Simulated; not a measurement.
# SnH2C (chair-type functionalised monolayer): band gap by G0W0 on PBE, part 2 of 2

Wanted: the gap of SnH2C (chair-type functionalised monolayer) with a many-body correction, and the time that it takes.

PBE, then G0W0 on it, plane waves, PAW. Known limits of the many-body steps: finite bands, screening cutoff and k mesh; no spin-orbit coupling in G0W0; screening cutoff under 40 eV in some runs; crude mesh.

So far. Step 3 (Bands along the symmetry lines): Over mesh and path the gap is 2.159 eV, direct, at k = Γ. The program's warnings for this run: xc potential rough in thin density.

In doubt: masses and optical values from hybrid runs of this build are listed as unsure (in some of the runs), which bears on the screening that GW takes from such a start.

## Step 4: The quasiparticle correction

G0W0 replaces the xc potential by a self-energy built once from the orbitals of the start. Levels are corrected in the window of bands that the input names, at points of the mesh.

This step: G0W0 on PBE, plane waves, PAW; PAW set soft_1.

Contents of input.yaml:

```yaml
crystal:
  lattice:
    - [3.6052135561, 0.0, 0.0]
    - [-1.8026067781, 3.1222065257, 0.0]
    - [0.0, 0.0, 30.2]
  atoms:
    - { symbol: C, position: [0.3333333333, 0.6666666667, 0.5214790811] }
    - { symbol: Sn, position: [0.6666666667, 0.3333333333, 0.4994250545] }
    - { symbol: H, position: [0.3333333333, 0.6666666667, 0.5579564169] }
    - { symbol: H, position: [0.6666666667, 0.3333333333, 0.4420435831] }
  periodic: [true, true, false]
kpoints:
  mp_grid: { grid: [6, 6, 1] }
hamiltonian:
  xc: pbe
  pseudopotentials: { kind: paw, paw: { folder: soft_1 } }
scf:
  occupations: { method: fixed }
  convergence: { dr2_threshold: 1.0e-10 }
gw:
  n_empty_bands: 659
  ecut_chi: 90.0
  qp_bands: [v2, c2]
  qp_kpoints: band_edges
  screening: { model: contour_deformation }
```

Launch:

```bash
> dft run input.yaml --threads 4 --pin off --max-ram 17510MiB --backend cpu --events-out ev --progress --plain --runs-dir out
```

Numbers of over 12 decimals in the logs are rounded to 6 here.

What it wrote:

```text
[...]
Crystal: 4 atoms, lattice volume = 339.938 Å³
Basis set: ecut = 420 eV, 6557 PW (Γ)
Bands: 14, of which v1, the nominal top of the filled ones, is band 10 counted from 1 (9 counted from 0)
Symmetry: 6 space group operations
[...]
k-points: 7 of 36 (time reversal used)
[...]
SCF iter   1: F=—  HF=-6308.274673 eV  |F-HF|=—  |Δ(HF+E_count)|=         —  Δρ=4.23e-2  dr2=9.15e0  ethr=3.10e-3  ⟨swp⟩=6.7  Hψ=600  notcnv=0  defer=11
[...]
SCF iter  12: F=-6305.628096 eV  HF=-6305.628096 eV  |F-HF|=1.64e-11  |Δ(HF+E_count)|=  2.91e-11  Δρ=3.04e-8  dr2=8.12e-12  ethr=1.00e-12  ⟨swp⟩=3.0  Hψ=210  notcnv=0
SCF 1 converged in 12 iterations: F = -6305.628096 eV  dr2 = 8.12e-12
[...]
G₀W₀ screening: q 1/7
[... further progress lines ...]
SCF converged after 12 iterations
Free energy (F): -6305.628096 eV
[...]
Internal energy: -6305.628096 eV  (E = F + TS)
E sigma→0 (E₀):  -6305.628096 eV
Fermi energy:    -4.908691 eV
[...]
--- Band table (eV; the first three rows and the last of 7) ---
  k-point 0: bands = [... 6 lower, -11.6384, -7.2255, -4.9087, -4.9087, -2.7496, -1.0759 (-1.0777°), -0.3094, -0.0972]
  k-point 1: bands = [... 6 lower, -11.4990, -7.2448, -6.5981, -5.3749, -1.6450 (-1.6450°), -0.6229 (-0.6245°), 0.0511, 0.1823]
  k-point 2: bands = [... 6 lower, -11.4218, -8.6963, -7.1566, -6.1307, -1.4752, 0.0188 (0.0188°), 0.3726, 1.2735]
  k-point 6: bands = [... 6 lower, -11.6434, -8.8273, -8.5147, -7.1683, -0.0971, 0.8182, 1.0334, 1.7838]
  ° read free of the cell's end (the report's vacuum.weakly_bound_levels)
--- G₀W₀: contour deformation, 6 samples at zero and on the imaginary axis and 2 off it, 36 q-points, 659 empty bands' worth ---
  eigenvalues of the whole cell's RPA ε∞ on this k-mesh (on a slab, of 1 + 4πα/V) = 1.1124, 1.9344, 1.9344; static W/v taken at q = 0 is 0.678948
  gw.qp_kpoints: band_edges: 4 of 7 stored k-points solved, in 1 pass; an edge of the gap read off the rows below is read off those points alone
    valence top: of the k-points left out ik 4 came nearest to being solved in a further pass, in band 10 (counted from 1, as in the quasiparticle table): it holds the edge there only if its correction is more favourable than any solved in that band by at least 1.518 eV; those differ by 0.168 eV
    conduction bottom: of the k-points left out ik 4 came nearest to being solved in a further pass, in band 12 (counted from 1, as in the quasiparticle table): it holds the edge there only if its correction is more favourable than any solved in that band by at least 2.281 eV; those differ by 0.516 eV
    ik  band        ε_KS         Σx   Σc(E_QP)       V_xc       Z   E_QP_lin       E_QP  E_QP is
     0     9     -4.9087   -17.8277     1.3513   -15.7502  0.7517    -5.6499    -5.6349  root
     0    10     -4.9087   -17.8277     1.3513   -15.7502  0.7517    -5.6499    -5.6349  root
     0    11     -2.7496    -8.2845    -3.0331   -12.1055  0.7895    -1.9448    -1.9618  root
     0    12     -1.0759    -2.0455    -1.5375    -3.9578  0.8745    -0.6979    -0.7012  root
     1     9     -6.5981   -17.0816     1.7890   -14.3683  0.7433    -7.5548    -7.5224  root
     1    10     -5.3749   -17.6206     1.5002   -15.3368  0.7498    -6.1773    -6.1584  root
     1    11     -1.6450    -6.5098    -2.9170   -10.1909  0.7974    -0.8641    -0.8810  root
     1    12     -0.6229    -3.6252    -2.0215    -6.1994  0.8483    -0.0630    -0.0701  root
     2     9     -7.1566   -16.6340     2.3441   -12.9402  0.7453    -8.5883    -8.5063  root
     2    10     -6.1307   -17.3989     1.7744   -14.7598  0.7451    -7.0206    -6.9954  root
     2    11     -1.4752    -7.1852    -3.3321   -11.2756  0.7904    -0.6996    -0.7168  root
     2    12      0.0188    -4.9846    -3.0812    -8.9006  0.8031     0.8751     0.8536  root
     3     9     -7.2339   -16.5062     2.3119   -12.8333  0.7444    -8.6790    -8.5948  root
     3    10     -6.4526   -17.3186     1.8924   -14.5321  0.7429    -7.3743    -7.3466  root
     3    11     -1.6272    -7.6752    -3.3641   -11.7980  0.7861    -0.8513    -0.8685  root
     3    12     -0.1101    -5.8593    -3.4304   -10.1806  0.7908     0.8072     0.7808  root
```

Elapsed: 8.1 min, on 4 threads of Arm Neoverse V1, shared host; peak memory 7.6 GiB.

Numbers from this step:

| Item | Value |
| --- | --- |
| bands summed | 669 |
| plane waves in the screening matrix | 665 |
| q-points in the mesh | 36 |
| G0W0 gap over the corrected points | 3.673 eV |
| k of the valence top | 0, 0, 0 |
| k of the conduction bottom | 0, 0, 0 |
| starting gap on the mesh | 2.159 eV |
| Z at the valence top | 0.7517 |
| Z at the conduction bottom | 0.7895 |
| least direct G0W0 gap over the corrected points | 3.673 eV |

Over 4 of 7 irreducible mesh points the G0W0 gap is 3.673 eV, direct, at k = Γ. The PBE gap of this run on the mesh is 2.159 eV. The two states that bound the G0W0 gap lie that far apart at the start, so the correction of the gap is 3.673 − 2.159 = +1.514 eV.

Labels follow the order of the start: v1 is the top filled band, c1 the lowest empty one; levels that stay degenerate share a row, the window can cut a multiplet, doubted levels are not marked in this list, bands outside the window were not corrected, and the list may be a part of the corrected levels. The levels before and after the correction (eV, zero at the valence-band top of each column):

|  | conduction bottom | valence top |
| --- | --- | --- |
| Kohn-Sham | 2.16 | 0.00 |
| G0W0 | 3.67 | 0.00 |

|  | level | occupation | energy (eV) |
| --- | --- | --- | --- |
| Kohn-Sham | Γ v2-v1 | 2 | 0.000 |
| Kohn-Sham | Γ c1 | 0 | 2.159 |
| Kohn-Sham | Γ c2 | 0 | 3.833 |
| G0W0 | Γ v2-v1 | 2 | 0.000 |
| G0W0 | Γ c1 | 0 | 3.673 |
| G0W0 | Γ c2 | 0 | 4.934 |

The parts of the quasiparticle energy for the two states that bound the G0W0 gap, in eV on the run's own scale (QP = start + Σx + Σc − Vxc, with Σc at the quasiparticle energy):

| edge | k | band | start | Σx | Σc | Vxc | Z | QP |
| --- | --- | --- | --- | --- | --- | --- | --- | --- |
| valence top | Γ | 9 | −4.909 | −17.828 | 1.351 | −15.750 | 0.752 | −5.635 |
| conduction bottom | Γ | 11 | −2.750 | −8.284 | −3.033 | −12.105 | 0.789 | −1.962 |

## Step 5: Spin-orbit coupling

This run has two-component orbitals with spin-orbit coupling.

This step: DFT, PBE with spin-orbit coupling, plane waves, PAW; PAW set soft_1.

Contents of input.yaml:

```yaml
crystal:
  lattice:
    - [3.6052135561, 0.0, 0.0]
    - [-1.8026067781, 3.1222065257, 0.0]
    - [0.0, 0.0, 30.2]
  atoms:
    - { symbol: C, position: [0.3333333333, 0.6666666667, 0.5214790811] }
    - { symbol: Sn, position: [0.6666666667, 0.3333333333, 0.4994250545] }
    - { symbol: H, position: [0.3333333333, 0.6666666667, 0.5579564169] }
    - { symbol: H, position: [0.6666666667, 0.3333333333, 0.4420435831] }
  periodic: [true, true, false]
kpoints:
  mp_grid: { grid: [9, 9, 1] }
  band_path:
    path:
      - [0, 0, 0]
      - [0.5, 0, 0]
      - [0.3333333333333, 0.3333333333333, 0]
      - [0, 0, 0]
    npoints: 10
hamiltonian:
  xc: pbe
  pseudopotentials: { kind: paw_fr, paw: { folder: soft_1 } }
scf:
  occupations: { method: fixed }
  n_extra_bands: 10
magnetization:
  noncollinear: true
  spin_orbit: true
output:
  eigenvalues: true
  forces: true
  stress: true
```

What it wrote:

```text
[...]
non-collinear run that drives no moment, with spin-orbit: no starting moment large enough to seed its density (crystal.atoms[].spin), no starting occupations that ask for one, no magnetisation constraint and no magnetic field, so the semilocal B_xc is pinned to zero
Crystal: 4 atoms, lattice volume = 339.938 Å³
Basis set: ecut = 420 eV, 6557 PW (Γ), exchange–correlation on 50×50×432 points (8 copies of the dense FFT grid, shifted against one another)
Bands: 30, of which v1, the nominal top of the filled ones, is band 20 counted from 1 (19 counted from 0)
Symmetry: 6 space group operations + 6 with time reversal
[...]
k-points: 12 of 81 (time reversal used)
Projection manifold: j_resolved (fully-relativistic pseudo-atomic orbitals)
[...]
SCF iter   1: F=—  HF=-6310.409367 eV  |F-HF|=—  |Δ(HF+E_count)|=         —  Δρ=4.23e-2  dr2=9.17e0  dr2_m=0.00e0 (ungated)  ethr=3.10e-3  |M|=0.00e0 ∫|m|=0.00e0 μB  |m|>n=0.0e0 m-floor=0.0e0 τ_xc=0.0e0  β_m=0.30  ⟨swp⟩=7.6  Hψ=1975  notcnv=0  defer=72
[...]
SCF iter   9: F=-6307.778466 eV  HF=-6307.778466 eV  |F-HF|=1.16e-8  |Δ(HF+E_count)|=   4.13e-7  Δρ=2.51e-6  dr2=2.18e-8  dr2_m=0.00e0 (ungated)  ethr=5.00e-10  |M|=0.00e0 ∫|m|=0.00e0 μB  |m|>n=0.0e0 m-floor=0.0e0 τ_xc=0.0e0  ⟨swp⟩=34.6  Hψ=4559  notcnv=0
SCF 1 converged in 9 iterations: F = -6307.778466 eV  dr2 = 2.18e-8
[...]
SCF converged after 9 iterations
Magnetization: |M| = 0.0000 μB,  M = (+0.0000, +0.0000, +0.0000) μB
Absolute magnetization: 0.0000 μB (∫|m|)
  site 0: m = (+0.0000, +0.0000, +0.0000) μB, |m| = 0.0000 μB  (R = 0.45 Å)
  site 1: m = (+0.0000, +0.0000, +0.0000) μB, |m| = 0.0000 μB  (R = 0.71 Å)
  site 2: m = (+0.0000, +0.0000, +0.0000) μB, |m| = 0.0000 μB  (R = 0.45 Å)
  site 3: m = (+0.0000, +0.0000, +0.0000) μB, |m| = 0.0000 μB  (R = 0.71 Å)
Free energy (F): -6307.778466 eV
[...]
Internal energy: -6307.778466 eV  (E = F + TS)
E sigma→0 (E₀):  -6307.778466 eV
Fermi energy:    -4.873213 eV
[...]
--- Forces (eV/Å), atoms counted from 1 ---
  atom   1  C      0.00000000     0.00000000    -0.00459622
  atom   2  Sn    -0.00000000    -0.00000000    -0.00461549
  atom   3  H     -0.00000000    -0.00000000     0.00005220
  atom   4  H      0.00000000     0.00000000     0.00925789
  max |Σ_I F_I| component: 9.84e-5 eV/Å
--- 2D stress c σ (N/m, compression-positive) ---
       -0.017947      -0.000000       0.000000
        0.000000      -0.017947       0.000000
        0.000000       0.000000       0.000000
  P = ½ c Tr σ = -0.0179 N/m
--- Band table (eV; the first three rows and the last of 12) ---
  k-point 0: bands = [... 16 lower, -4.9655, -4.9655, -4.8732, -4.8732, -2.7505, -2.7505, -1.0772 (-1.0788°), -1.0772 (-1.0788°), ... 6 higher]
  k-point 1: bands = [... 16 lower, -5.9279, -5.8262, -5.1482, -5.1376, -2.0719 (-2.0719°), -2.0341 (-2.0341°), -0.8562 (-0.8579°), -0.8536 (-0.8554°), ... 6 higher]
  k-point 2: bands = [... 16 lower, -7.0963, -7.0230, -5.6532, -5.6440, -1.4245 (-1.4245°), -1.4083 (-1.4083°), -0.4018 (-0.4024°), -0.3999 (-0.4006°), ... 6 higher]
  k-point 11: bands = [... 16 lower, -8.6313, -8.4248, -7.1717, -7.1630, -0.1241, -0.0702, 0.8112, 0.8192, ... 6 higher]
  ° read free of the cell's end (the report's vacuum.weakly_bound_levels)
```

It took 28 s on 4 threads; peak memory 1.2 GiB; 1.8 min of CPU time.

This step gave:

```yaml
filled_bands: 20
gap: 2.123 eV
valence_top_at: Γ
conduction_bottom_at: Γ
least_direct_gap: 2.123 eV
cell_height: 30.20 Å
thickness_between_outer_atoms: 3.501 Å
ionisation_potential_top_face: 4.176 eV
electron_affinity_top_face: 2.053 eV
```

Over mesh and path the gap is 2.123 eV, direct, at k = Γ. PBE+SOC against PBE: 2.123 − 2.159 = −0.036 eV. The runs also differ in mesh (6×6×1 and 9×9×1), so how much of this comes from spin-orbit coupling alone is not known.

## Step 6: The runs together

Each gap is the least one over the points named; times are wall times on shared hosts, not benchmarks. A G0W0 time includes the run's own self-consistent start. Rows marked * are further runs, not shown as steps, whose inputs differ from the G0W0 step on the same start in the columns given; solver thresholds can differ too.

| level | mesh | files, cutoff | bands summed, screening | points | gap (eV) | valence top | conduction bottom | least direct gap (eV) | time |
| --- | --- | --- | --- | --- | --- | --- | --- | --- | --- |
| PBE | 6×6×1 | soft_1 PAW, 420 eV | - | mesh and path | 2.159 | Γ | Γ | 2.159 | 4.1 s |
| PBE+SOC | 9×9×1 | soft_1 PAW, 420 eV | - | mesh and path | 2.123 | Γ | Γ | 2.123 | 28 s |
| G0W0@PBE* | 6×6×1 | soft_1 PAW, 420 eV | 118, 27 eV | 4 of 7 irreducible mesh points | 3.313 | Γ | Γ | 3.313 | 22 s |
| G0W0@PBE* | 6×6×1 | soft_1 PAW, 420 eV | 316, 54 eV | 4 of 7 irreducible mesh points | 3.520 | Γ | Γ | 3.520 | 99 s |
| G0W0@PBE | 6×6×1 | soft_1 PAW, 420 eV | 669, 90 eV | 4 of 7 irreducible mesh points | 3.673 | Γ | Γ | 3.673 | 8.1 min |
| G0W0@PBE* | 9×9×1 | soft_1 PAW, 420 eV | 316, 54 eV | 5 of 12 irreducible mesh points | 3.578 | Γ | Γ | 3.578 | 4.8 min |
| G0W0@PBE* | 3×3×1 | soft_1 PAW, 420 eV | 316, 54 eV | 2 of 3 irreducible mesh points | 3.014 | Γ | Γ | 3.014 | 29 s |

## Step 7: Outcome

| Item | Value |
| --- | --- |
| PBE gap over mesh and path | 2.159 eV, direct, at k = Γ |
| G0W0@PBE gap over 4 of 7 irreducible mesh points | 3.673 eV, direct, at k = Γ |
| PBE+SOC gap over mesh and path | 2.123 eV |
| GW settings | 6×6×1 mesh, 659 empty bands, screening to 90 eV, PAW set soft_1 files |
| known limits | finite bands, screening cutoff and k mesh; no spin-orbit coupling in G0W0; screening cutoff under 40 eV in some runs; crude mesh |

**Reading.** Over 4 of 7 irreducible mesh points the G0W0 gap is 3.673 eV, direct, at k = Γ. The PBE gap of this run on the mesh is 2.159 eV. The two states that bound the G0W0 gap lie that far apart at the start, so the correction of the gap is 3.673 − 2.159 = +1.514 eV. The valence state moves by −5.635 − (−4.909) = −0.726 eV and the conduction state by −1.962 − (−2.750) = +0.788 eV, on the run's own scale; with 118 bands the edge states move by −0.026 and +1.128 eV, so the split between the edges depends on the bands and cutoff. Both edges that PBE shows over mesh and path lie at k points where levels were corrected. Levels at other points were not corrected, so a lower G0W0 gap elsewhere in the zone is not ruled out. From 118 bands and 27 eV to 669 bands and 90 eV the gap moves by 3.673 − 3.313 = +0.360 eV (rung by rung 3.313, 3.520, 3.673 eV); bands and screening cutoff rise together, so their parts are not told apart. A line in one over the bands through the two highest rungs gives 3.673 + (3.673 − 3.520) × 316 / (669 − 316) = 3.810 eV, and through the pair below 3.520 + (3.520 − 3.313) × 118 / (316 − 118) = 3.643 eV. The two differ by 0.167 eV, not under the 0.030 eV asked, so the law does not hold well over these rungs and the limit is not known. With the 9×9×1 mesh in place of the 6×6×1 mesh and all else as in the G0W0@PBE row with 316 bands, the gap differs by 3.578 − 3.520 = +0.058 eV, and that of the start by 2.163 − 2.159 = +0.004 eV. With the 3×3×1 mesh in place of the 6×6×1 mesh and all else as in the G0W0@PBE row with 316 bands, the gap differs by 3.014 − 3.520 = −0.506 eV, and that of the start by 2.102 − 2.159 = −0.057 eV. G0W0 on other starts in this series, not shown as steps and not all at these settings: 4.059 eV on HSE06 (6×6×1, soft_1 PAW, 316 bands, 54 eV). PBE+SOC against PBE: 2.123 − 2.159 = −0.036 eV. The runs also differ in mesh (6×6×1 and 9×9×1), so how much of this comes from spin-orbit coupling alone is not known. What spin-orbit coupling does to the G0W0 levels was not computed, so no sum with the G0W0 gap is formed. The G0W0 runs are scalar-relativistic. G0W0 is shown with one set of atomic data (soft_1 PAW), so the error from the files is not known here. A screening cutoff under 40 eV is crude: G0W0@PBE with 118 bands at 27 eV. The 3×3×1 mesh is crude for this cell: the images of its supercell lie only 11 Å apart. Failed or unusable runs on PBE in this series, left out of the table: G0W0@PBE (6×6×1 mesh, soft_1 PAW files, 420 eV, 1210 empty bands) reached its time limit after 25 min.

[Paths, hosts, dates, memory and timing lines, banners, echoed tables and standing remarks are left out of the program output.]

[Logs are printed without paths, hosts, clocks, repeated set-up lines and the standing remarks that a program may print on its own settings, such as how far it seeks lower states.]

[Runs of the session that timed out or met a known fault of the program may be left out.]

[Cells called generated may have been cut or substituted from an entry of the Crystallography Open Database or the Materials Project.]

[Hosts, paths, dates, database ids (printed as entryN), source tags and the programs' standing remarks are cut or masked in the printed files.]
